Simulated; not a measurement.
# Ga(1−x)Al(x)As (zinc blende start): ordered cells across the composition range

Aim: how do volume, mixing energy and zone-centre response change with x in Ga(1−x)Al(x)As (zinc blende start)?

Main program and level: unnamed code; DFT LDA, scalar-relativistic, plane waves, PAW; PAW set soft_1.

## (1) Set-up

The structure is cubic, space group F-43m (No. 216). The conventional cell has a = 5.650 Å, b = 5.650 Å, c = 5.650 Å, α = 90.00°, β = 90.00°, γ = 90.00°. Nearest to Ga lie 4 As at 2.45 Å. Nearest to As lie 4 Ga at 2.45 Å. Farther neighbours are not listed.

## (2) First relaxation: x = 0

The cell for x = 0 and its atoms are relaxed from a typed start.

input.yaml reads:

```yaml
crystal:
  lattice:
    - [5.65, 0.0, 0.0]
    - [0.0, 5.65, 0.0]
    - [0.0, 0.0, 5.65]
  atoms:
    - { symbol: Ga, position: [0.0, 0.0, 0.0] }
    - { symbol: Ga, position: [0.5, 0.5, 0.0] }
    - { symbol: Ga, position: [0.5, 0.0, 0.5] }
    - { symbol: Ga, position: [0.0, 0.5, 0.5] }
    - { symbol: As, position: [0.25, 0.25, 0.25] }
    - { symbol: As, position: [0.75, 0.75, 0.25] }
    - { symbol: As, position: [0.75, 0.25, 0.75] }
    - { symbol: As, position: [0.25, 0.75, 0.75] }
kpoints:
  mp_grid: { grid: [6, 6, 6] }
hamiltonian:
  xc: lda
  pseudopotentials: { kind: paw, paw: { folder: soft_1 }, xc_functional: pbe }
scf:
  occupations: { method: gaussian, width: 0.02 }
output:
  forces: true
  stress: true
  eigenvalues: true
relax:
  adjacent_minimum: "off"
  f_tol: 0.004
  max_steps: 80
  cell: { stress_tol: 0.04 }
```

Command:

```console
dft run input.yaml --threads 4 --pin off --max-ram 16384MiB --backend cpu --events-out ev --progress --plain --runs-dir out
```

Numbers of over 12 decimals in the logs are rounded to 6 here.

The log of the run:

```text
Engine: dft, aarch64-unknown-linux-gnu
Pseudopotentials: kind: paw
Pseudopotential: Ga, paw, valence charge 13, recommended cutoff 420 eV (normal), soft_1/Ga.paw
Pseudopotential: As, paw, valence charge 15, recommended cutoff 420 eV (normal), soft_1/As.paw
Functional definition: SPW92
  exchange = slater_x
  correlation = pw_c
Crystal: 8 atoms, lattice volume = 180.362 Å³
[...]
- [5.602806, 0, 0]
    - [0, 5.602806, 0]
    - [0, 0, 5.602806]
  atoms:
    - { symbol: Ga, position: [0, 0, 0] }
    - { symbol: Ga, position: [0.5, 0.5, 0] }
    - { symbol: Ga, position: [0.5, 0, 0.5] }
    - { symbol: Ga, position: [0, 0.5, 0.5] }
    - { symbol: As, position: [0.25, 0.25, 0.25] }
    - { symbol: As, position: [0.750000, 0.750000, 0.25] }
    - { symbol: As, position: [0.750000, 0.25, 0.750000] }
    - { symbol: As, position: [0.25, 0.750000, 0.750000] }
[key lines of the parts left out:]
SCF converged after 6 iterations
Free energy (F): -33925.227502 eV
Fermi energy:    8.222330 eV
P = ⅓ Tr σ = 0.0095 GPa (0.095 kbar)
```

Elapsed: 29 s, on 4 threads of Arm Neoverse V1, shared host; peak memory 0.66 GiB.

Step by step:

| step | energy less that of the first step (eV) | largest force component (eV/Å) | pressure (GPa) | volume (Å³) |
| --- | --- | --- | --- | --- |
| 1 | 0.0000 | 0.0000 | -1.76 | 180.36 |
| 2 | -0.0253 | 0.0000 | -0.22 | 176.44 |
| 3 | -0.0257 | 0.0000 | 0.01 | 175.88 |
| 4* | -0.0251 | 0.0000 | 0.01 | 175.88 |

Relaxation steps marked * repeat the geometry before them on a plane-wave basis chosen anew for their cell, so energy and pressure can jump there.

The run keeps the 96 symmetry operations that it works with, so distortions that break them were not tested.

| conventional cell, symmetrised | before | after | change |
| --- | --- | --- | --- |
| a (Å) | 5.650 | 5.603 | -0.8 % |
| b (Å) | 5.650 | 5.603 | -0.8 % |
| c (Å) | 5.650 | 5.603 | -0.8 % |
| volume (Å³/atom) | 22.55 | 21.99 | -2.5 % |

Numbers from this step:

| Quantity | Value |
| --- | --- |
| pressure | 0.009538 GPa |
| gap on the k-mesh | 0.4921 eV |
| volume per atom | 21.99 Å³ |

The relaxation ends at 21.99 Å³/atom.

The cell shrank by 2.5 % in volume.

## (3) A member of the series: x = 0

The relaxation for x = 0 is finished with tight tolerances.

input.yaml, the sections that differ from step 2:

```yaml
crystal:
  lattice:
    - [5.6028064624, 0.0, 0.0]
    - [0.0, 5.6028064624, 0.0]
    - [0.0, 0.0, 5.6028064624]
  atoms:
    - { symbol: Ga, position: [0.0, 0.0, 0.0] }
    - { symbol: Ga, position: [0.5, 0.5, 0.0] }
    - { symbol: Ga, position: [0.5, 0.0, 0.5] }
    - { symbol: Ga, position: [0.0, 0.5, 0.5] }
    - { symbol: As, position: [0.25, 0.25, 0.25] }
    - { symbol: As, position: [0.75, 0.75, 0.25] }
    - { symbol: As, position: [0.75, 0.25, 0.75] }
    - { symbol: As, position: [0.25, 0.75, 0.75] }
scf:
  occupations: { method: fixed }
relax:
  adjacent_minimum: "off"
  f_tol: 0.001
  max_steps: 60
  cell: { stress_tol: 0.01 }
# kpoints, hamiltonian, output: as in step 2
```

The log of the run:

```text
[...]
Crystal: 8 atoms, lattice volume = 175.880 Å³
Basis set: ecut = 420 eV, 3407 PW (Γ)
Bands: 68, of which v1, the nominal top of the filled ones, is band 56 counted from 1 (55 counted from 0)
Symmetry: 96 space group operations
[...]
k-points: 20 of 216 (time reversal used)
[...]
- [5.6028064624, 0.0, 0.0]
    - [0.0, 5.6028064624, 0.0]
    - [0.0, 0.0, 5.6028064624]
  atoms:
    - { symbol: Ga, position: [0.0, 0.0, 0.0] }
    - { symbol: Ga, position: [0.5, 0.5, 0.0] }
    - { symbol: Ga, position: [0.5, 0.0, 0.5] }
    - { symbol: Ga, position: [0.0, 0.5, 0.5] }
    - { symbol: As, position: [0.25, 0.25, 0.25] }
    - { symbol: As, position: [0.75, 0.75, 0.25] }
    - { symbol: As, position: [0.75, 0.25, 0.75] }
    - { symbol: As, position: [0.25, 0.75, 0.75] }
[key lines of the parts left out:]
SCF converged after 8 iterations
Free energy (F): -33925.227502 eV
Fermi energy:    7.975818 eV
P = ⅓ Tr σ = 0.0095 GPa (0.095 kbar)
```

Wall time 17 s (4 threads); peak memory 0.63 GiB; 68 s of CPU time.

Little changed from the start: no atom moved by 0.005 Å and no cell edge by 0.1 %.

The forces vanish by symmetry.

## (4) Zone-centre modes of the member: x = 0

The zone-centre modes follow for x = 0, with the response to a field. This cell is a multiple of the primitive cell of the parent lattice, whose zone-edge modes fold onto its centre.

input.yaml, as its differences from that of step 3:

```diff
@@ -22,9 +22,6 @@
 output:
-  forces: true
-  stress: true
   eigenvalues: true
-relax:
-  adjacent_minimum: "off"
-  f_tol: 0.001
-  max_steps: 60
-  cell: { stress_tol: 0.01 }
+phonons:
+  method: dfpt
+  dielectric: true
+  rigid_motions: translations
```

The log of the run:

```text
[...]
Crystal: 8 atoms, lattice volume = 175.880 Å³
Basis set: ecut = 420 eV, 3407 PW (Γ), exchange–correlation on 80×80×80 points (8 copies of the dense FFT grid, shifted against one another)
Bands: 68, of which v1, the nominal top of the filled ones, is band 56 counted from 1 (55 counted from 0)
Symmetry: 96 space group operations
k-points: 68 of 216 (irreducible under 2 space group operations, time reversal used)
[...]
SCF iter   1: F=—  HF=-33925.843860 eV  |F-HF|=—  |Δ(HF+E_count)|=         —  Δρ=4.25e-2  dr2=2.01e0  ethr=3.10e-3  ⟨swp⟩=4.9  Hψ=14770  notcnv=0  defer=601
[...]
SCF iter  11: F=-33925.227505 eV  HF=-33925.227505 eV  |F-HF|=1.46e-11  |Δ(HF+E_count)|=  5.82e-11  Δρ=6.93e-8  dr2=5.78e-12  ethr=1.00e-12  ⟨swp⟩=11.7  Hψ=27958  notcnv=0
SCF 1 converged in 11 iterations: F = -33925.227505 eV  dr2 = 5.78e-12
[...]
DFPT response loops at Γ: preconditioner auto → Resta (q_TF=auto, 2.531 Å⁻¹)  ε∞=11.0 (no band partly filled); β = 1.00, the filter's whole step (`scf.mixing.beta` (0.50) is not read by the response loops at its default; to damp them type it under 1.00, their step now; it binds the ground state too); Broyden in place of MSR1
── the response to a field inside a basis, on 10×10×10 k-points: an SCF that follows is theirs, and a resumed run solves both again ──
Bands: 57, of which v1, the nominal top of the filled ones, is band 56 counted from 1 (55 counted from 0)
k-points: 35
[...]
Eigensolver: Dense (35 Hₖ)
SCF iter   1: F=—  HF=-33924.838691 eV  |F-HF|=—  |Δ(HF+E_count)|=         —  Δρ=5.44e-4  dr2=2.01e-4  ethr=1.00e-1
[...]
SCF iter   6: F=-33924.838558 eV  HF=-33924.838558 eV  |F-HF|=1.30e-9  |Δ(HF+E_count)|=   4.12e-8  Δρ=1.58e-6  dr2=6.11e-9  ethr=1.79e-10
SCF 1 converged in 6 iterations: F = -33924.838558 eV  dr2 = 6.11e-9
[...]
WARN: field response: inside a basis, on 10×10×10 points, no mesh in reach settles it: take ε∞, Z* and everything formed from them with what they may err, as stated (eps_inf_uncertainty, zstar_uncertainty_e), and compare with field_mesh: kpoints on a denser kpoints.mp_grid
WARN: field response: ε∞ stands inside a basis, on 10×10×10 points; the force constants stand on the 6×6×6 k-mesh, whose period is 7.30 times the interband length at k = (0.0000, 0.0000, 0.0000), direct gap 0.492 eV, under 14: take them and everything formed from them as unconverged, and compare with a denser kpoints.mp_grid
SCF converged after 11 iterations
Free energy (F): -33925.227505 eV
[...]
Internal energy: -33925.227505 eV  (E = F + TS)
E sigma→0 (E₀):  -33925.227505 eV
Fermi energy:    7.975818 eV
[...]
--- Band table (eV; the first three rows and the last of 68) ---
  k-point 0: bands = [... 52 lower, 5.1958, 7.9758, 7.9758, 7.9758, 8.4680, 9.2786, 9.2786, 9.2786, ... 8 higher]
  k-point 1: bands = [... 52 lower, 5.3142, 6.6777, 7.6255, 7.6255, 9.2459, 9.7335, 9.8209, 9.8209, ... 8 higher]
  k-point 2: bands = [... 52 lower, 5.6620, 5.6620, 6.9167, 6.9167, 9.4189, 10.4379, 10.5225, 11.0616, ... 8 higher]
  k-point 67: bands = [... 52 lower, 6.7904, 6.7904, 6.7904, 6.7904, 8.9025, 8.9025, 8.9025, 8.9025, ... 8 higher]
--- Phonons (Γ-DFPT): 2 representative perturbations + reference, on 68 of 216 k-points (Σ response iterations 7) ---
  k mesh reduced under 2 symmetry operations, with k and −k counted as one. Each operation leaves every solved perturbation unchanged. A smaller set is not considered because the run solves the response to a homogeneous field
  ASR residual: 6.942e-5 → 0.000e0 eV/Å²; symmetrization residual: 2.620e-5 eV/Å²
  ASR residual per site (eV/Å²): 6.94e-5 6.94e-5 6.94e-5 6.94e-5 8.26e-6 8.26e-6 8.26e-6 8.26e-6
  Γ frequencies (cm⁻¹): 0.00 0.00 0.00 75.29 75.29 75.29 75.29 75.29 75.29 220.95 220.95 220.95 236.16 236.16 236.16 253.65 253.65 253.65 253.65 253.65 253.65 268.86 268.86 268.86
  ε∞ (high-frequency dielectric tensor):
       14.786459    -0.000000     0.000000
       -0.000000    14.786459    -0.000000
        0.000000    -0.000000    14.786459
  ε⁰ (static dielectric tensor: ions relaxed, cell fixed):
       16.669404    -0.000000     0.000000
       -0.000000    16.669404     0.000000
        0.000000     0.000000    16.669404
  ε⁰ − ε∞ (ionic part):
        1.882945     0.000000     0.000000
        0.000000     1.882945     0.000000
        0.000000     0.000000     1.882945
  softest optical mode at Γ: 75.29 cm⁻¹; the repairs (sum rule, projections) moved no ω² at Γ by more than (1.65 cm⁻¹)²
  Born effective charges Z* (e; rows j = field, columns β = displacement):
    site 0:
         2.09578    0.00000    0.00000
         0.00000    2.09578    0.00000
         0.00000   -0.00000    2.09578
    site 1:
         2.09578    0.00000    0.00000
         0.00000    2.09578    0.00000
         0.00000   -0.00000    2.09578
    site 2:
         2.09578    0.00000   -0.00000
         0.00000    2.09578    0.00000
         0.00000    0.00000    2.09578
    site 3:
         2.09578   -0.00000   -0.00000
         0.00000    2.09578    0.00000
        -0.00000   -0.00000    2.09578
    site 4:
        -2.09578    0.00000   -0.00000
         0.00000   -2.09578   -0.00000
        -0.00000   -0.00000   -2.09578
    site 5:
        -2.09578   -0.00000   -0.00000
        -0.00000   -2.09578   -0.00000
        -0.00000    0.00000   -2.09578
    site 6:
        -2.09578   -0.00000    0.00000
         0.00000   -2.09578   -0.00000
         0.00000    0.00000   -2.09578
    site 7:
        -2.09578   -0.00000    0.00000
        -0.00000   -2.09578    0.00000
         0.00000    0.00000   -2.09578
  Z* charge neutrality: 3.050e-1 e pre-enforcement
  solved inside a basis spanned on kpoints, on 10×10×10 k-points transformed towards the longest dipole, which do not settle them: ε∞ is read to err by 1.6e0, Z* by 8.6e-1 e (field_mesh: kpoints solves on kpoints); Z* is corrected for what the basis lacks
  optical modes at Γ without the LO–TO term, one row a degenerate level:
      ω (cm⁻¹)  modes    IR ((D/Å)²/amu)
         75.29      6             0.0000
        220.95      3             0.0000
        236.16      3             0.0000
        253.65      6             0.0000
        268.86      3            33.6710
  optical modes at Γ + LO–TO along q̂ = [1.0000, 0.0000, 0.0000]:
      ω (cm⁻¹)  modes    IR ((D/Å)²/amu)
         75.29      6             0.0000
        220.95      3             0.0000
[...]
optical modes at Γ + LO–TO along q̂ = [0.0000, 1.0000, 0.0000]:
      ω (cm⁻¹)  modes    IR ((D/Å)²/amu)
         75.29      6             0.0000
        220.95      3             0.0000
        236.16      3             0.0000
        253.65      6             0.0000
        268.86      2            22.4473
        285.46      1            11.2237
  optical modes at Γ + LO–TO along q̂ = [0.0000, 0.0000, 1.0000]:
      ω (cm⁻¹)  modes    IR ((D/Å)²/amu)
         75.29      6             0.0000
        220.95      3             0.0000
        236.16      3             0.0000
        253.65      6             0.0000
        268.86      2            22.4473
        285.46      1            11.2237
```

Wall time 3.6 min (4 threads); peak memory 3.4 GiB.

In the SCF lines HF is the Harris–Foulkes energy and dr2 the Hartree energy of the density residual, in eV; the loop may stop once dr2 is under the threshold and the program's other checks hold. Hψ counts applications of the Hamiltonian.

This step gave:

- sum-rule residual before enforcement: 6.94e-5 eV/Å²
- miss of the charge sum rule: 0.3050 e
- estimated error of the dielectric tensor: 1.589
- estimated error of the Born charges: 0.8560 e
- mean high-frequency dielectric constant: 14.79
- largest Born charge (third of the trace): 2.096 e
- mean static dielectric constant: 16.67
- top of the zone-centre spectrum with the field: 285.5 cm⁻¹
- highest mode at the zone centre of this cell (no LO-TO term): 268.9 cm⁻¹
- lowest mode at the zone centre of this cell, translations apart: 75.29 cm⁻¹

Without the LO-TO term. Patterns of degenerate modes are one choice out of their space. Modes at Γ, with each element's share of the kinetic energy:

| mode | frequency (cm⁻¹) | Ga % | As % |
| --- | --- | --- | --- |
| 1 | 0.0 | 48 | 52 |
| 2 | 0.0 | 48 | 52 |
| 3 | 0.0 | 48 | 52 |
| 4 | 75.3 | 56 | 44 |
| 5 | 75.3 | 56 | 44 |
| 6 | 75.3 | 56 | 44 |
| 7 | 75.3 | 56 | 44 |
| 8 | 75.3 | 56 | 44 |
| 9 | 75.3 | 56 | 44 |
| 10 | 220.9 | 0 | 100 |
| 11 | 220.9 | 0 | 100 |
| 12 | 220.9 | 0 | 100 |
| 13 | 236.2 | 100 | 0 |
| 14 | 236.2 | 100 | 0 |
| 15 | 236.2 | 100 | 0 |
| 16 | 253.7 | 44 | 56 |
| 17 | 253.7 | 44 | 56 |
| 18 | 253.7 | 44 | 56 |
| 19 | 253.7 | 44 | 56 |
| 20 | 253.7 | 44 | 56 |
| 21 | 253.7 | 44 | 56 |
| 22 | 268.9 | 52 | 48 |
| 23 | 268.9 | 52 | 48 |
| 24 | 268.9 | 52 | 48 |

Displacements in mode 5 (75.3 cm⁻¹), the largest set to 1:
```
Ga1  0.06 -0.20  0.85
Ga2 -0.75 -0.21 -0.85
Ga3  0.75  0.20 -0.82
Ga4 -0.06  0.21  0.82
As5 -0.16  0.42  0.35
As6 -0.19 -1.00 -0.35
As7  0.19 -0.42  0.34
As8  0.16  1.00 -0.34
```

Displacements in mode 16 (253.7 cm⁻¹), the largest set to 1:
```
Ga1  0.02 -0.26  0.29
Ga2  1.00  0.59 -0.29
Ga3 -1.00  0.26  0.03
Ga4 -0.02 -0.59 -0.03
As5 -0.35 -0.70  1.00
As6 -0.01 -0.42 -1.00
As7  0.01  0.70  0.07
As8  0.35  0.42 -0.07
```

Levels of the cell without the LO-TO term. Infrared lines, with heights relative to the strongest:

| position (cm⁻¹) | relative intensity |
| --- | --- |
| 75 | 0.0 |
| 221 | 0.0 |
| 236 | 0.0 |
| 254 | 0.0 |
| 269 | 100 |

Without the field, and with the three translations set apart, the lowest mode of the cell is real, 75.3 cm⁻¹, and the highest lies at 268.9 cm⁻¹.

The log warns of the k mesh: “the force constants stand on the 6×6×6 k-mesh, whose period is 7.30 times the interband length at k = (0.0000, 0.0000, 0.0000), direct gap 0.492 eV, under 14: take them and everything formed from them as unconverged”. So the frequencies of this run count as unconverged too.

## (5) First relaxation: x = 1

The cell for x = 1 and its atoms are relaxed from a typed start.

System of this step: AlAs. The structure is cubic, space group F-43m (No. 216). Conventional cell: a = 5.660 Å, b = 5.660 Å, c = 5.660 Å, α = 90.00°, β = 90.00°, γ = 90.00°. Al has 4 As at 2.45 Å nearest. Nearest to As lie 4 Al at 2.45 Å. Farther neighbours are not listed.

input.yaml reads:

```yaml
crystal:
  lattice:
    - [5.66, 0.0, 0.0]
    - [0.0, 5.66, 0.0]
    - [0.0, 0.0, 5.66]
  atoms:
    - { symbol: Al, position: [0.0, 0.0, 0.0] }
    - { symbol: Al, position: [0.5, 0.5, 0.0] }
    - { symbol: Al, position: [0.5, 0.0, 0.5] }
    - { symbol: Al, position: [0.0, 0.5, 0.5] }
    - { symbol: As, position: [0.25, 0.25, 0.25] }
    - { symbol: As, position: [0.75, 0.75, 0.25] }
    - { symbol: As, position: [0.75, 0.25, 0.75] }
    - { symbol: As, position: [0.25, 0.75, 0.75] }
kpoints:
  mp_grid: { grid: [6, 6, 6] }
hamiltonian:
  xc: lda
  pseudopotentials: { kind: paw, paw: { folder: soft_1 }, xc_functional: pbe }
scf:
  occupations: { method: gaussian, width: 0.02 }
output:
  forces: true
  stress: true
  eigenvalues: true
relax:
  adjacent_minimum: "off"
  f_tol: 0.004
  max_steps: 80
  cell: { stress_tol: 0.04 }
```

The log of the run:

```text
[...]
Crystal: 8 atoms, lattice volume = 181.321 Å³
Basis set: ecut = 420 eV, 3575 PW (Γ)
Bands: 44, of which v1, the nominal top of the filled ones, is band 36 counted from 1 (35 counted from 0)
Symmetry: 96 space group operations
[...]
k-points: 20 of 216 (time reversal used)
[...]
cell:  # Å, volume = 178.3555 Å³
    - [5.628968, 0, 0]
    - [0, 5.628968, 0]
    - [0, 0, 5.628968]
  atoms:
    - { symbol: Al, position: [0, 0, 0] }
    - { symbol: Al, position: [0.5, 0.5, 0] }
    - { symbol: Al, position: [0.5, 0, 0.5] }
    - { symbol: Al, position: [0, 0.5, 0.5] }
    - { symbol: As, position: [0.25, 0.25, 0.25] }
    - { symbol: As, position: [0.75, 0.75, 0.25] }
    - { symbol: As, position: [0.75, 0.25, 0.75] }
    - { symbol: As, position: [0.25, 0.75, 0.75] }
[key lines of the parts left out:]
SCF converged after 4 iterations
Free energy (F): -21149.983472 eV
Fermi energy:    6.705938 eV
P = ⅓ Tr σ = -0.0003 GPa (-0.003 kbar)
```

Elapsed: 17 s, on 4 threads; peak memory 0.53 GiB; 64 s of CPU time.

The steps of the relaxation:

| step | energy less that of the first step (eV) | largest force component (eV/Å) | pressure (GPa) | volume (Å³) |
| --- | --- | --- | --- | --- |
| 1 | 0.0000 | 0.0000 | -1.20 | 181.32 |
| 2 | -0.0116 | 0.0000 | -0.09 | 178.57 |
| 3 | -0.0116 | 0.0000 | 0.00 | 178.36 |
| 4* | -0.0113 | 0.0000 | 0.00 | 178.36 |

Relaxation steps marked * repeat the geometry before them on a plane-wave basis chosen anew for their cell, so energy and pressure can jump there.

Forces are held to the 96 operations that the run works with; a distortion that breaks them can't arise in this run.

| conventional cell, symmetrised | before | after | change |
| --- | --- | --- | --- |
| a (Å) | 5.660 | 5.629 | -0.5 % |
| b (Å) | 5.660 | 5.629 | -0.5 % |
| c (Å) | 5.660 | 5.629 | -0.5 % |
| volume (Å³/atom) | 22.67 | 22.29 | -1.6 % |

The relaxation ends at 22.29 Å³/atom.

## (6) A member of the series: x = 1

The relaxation for x = 1 is finished with tight tolerances.

input.yaml, the sections that differ from step 5:

```yaml
crystal:
  lattice:
    - [5.6289683408, 0.0, 0.0]
    - [0.0, 5.6289683408, 0.0]
    - [0.0, 0.0, 5.6289683408]
  atoms:
    - { symbol: Al, position: [0.0, 0.0, 0.0] }
    - { symbol: Al, position: [0.5, 0.5, 0.0] }
    - { symbol: Al, position: [0.5, 0.0, 0.5] }
    - { symbol: Al, position: [0.0, 0.5, 0.5] }
    - { symbol: As, position: [0.25, 0.25, 0.25] }
    - { symbol: As, position: [0.75, 0.75, 0.25] }
    - { symbol: As, position: [0.75, 0.25, 0.75] }
    - { symbol: As, position: [0.25, 0.75, 0.75] }
scf:
  occupations: { method: fixed }
relax:
  adjacent_minimum: "off"
  f_tol: 0.001
  max_steps: 60
  cell: { stress_tol: 0.01 }
# kpoints, hamiltonian, output: as in step 5
```

The log of the run:

```text
[...]
Crystal: 8 atoms, lattice volume = 178.355 Å³
Basis set: ecut = 420 eV, 3431 PW (Γ)
Bands: 44, of which v1, the nominal top of the filled ones, is band 36 counted from 1 (35 counted from 0)
Symmetry: 96 space group operations
[...]
k-points: 20 of 216 (time reversal used)
[...]
- [5.6289683408, 0.0, 0.0]
    - [0.0, 5.6289683408, 0.0]
    - [0.0, 0.0, 5.6289683408]
  atoms:
    - { symbol: Al, position: [0.0, 0.0, 0.0] }
    - { symbol: Al, position: [0.5, 0.5, 0.0] }
    - { symbol: Al, position: [0.5, 0.0, 0.5] }
    - { symbol: Al, position: [0.0, 0.5, 0.5] }
    - { symbol: As, position: [0.25, 0.25, 0.25] }
    - { symbol: As, position: [0.75, 0.75, 0.25] }
    - { symbol: As, position: [0.75, 0.25, 0.75] }
    - { symbol: As, position: [0.25, 0.75, 0.75] }
[key lines of the parts left out:]
SCF converged after 5 iterations
Free energy (F): -21149.983472 eV
Fermi energy:    6.043454 eV
P = ⅓ Tr σ = -0.0003 GPa (-0.003 kbar)
```

It took 9.3 s on 4 threads; peak memory 0.52 GiB; 36 s of CPU time.

Little changed from the start: no atom moved by 0.005 Å and no cell edge by 0.1 %.

The forces vanish by symmetry.

(Part 1 of 2 ends here.)

[Logs are printed without paths, hosts, clocks, repeated set-up lines and the standing remarks that a program may print on its own settings, such as how far it seeks lower states.]

[Hosts, paths, dates, database ids (printed as entryN), source tags and the programs' standing remarks are cut or masked in the printed files.]
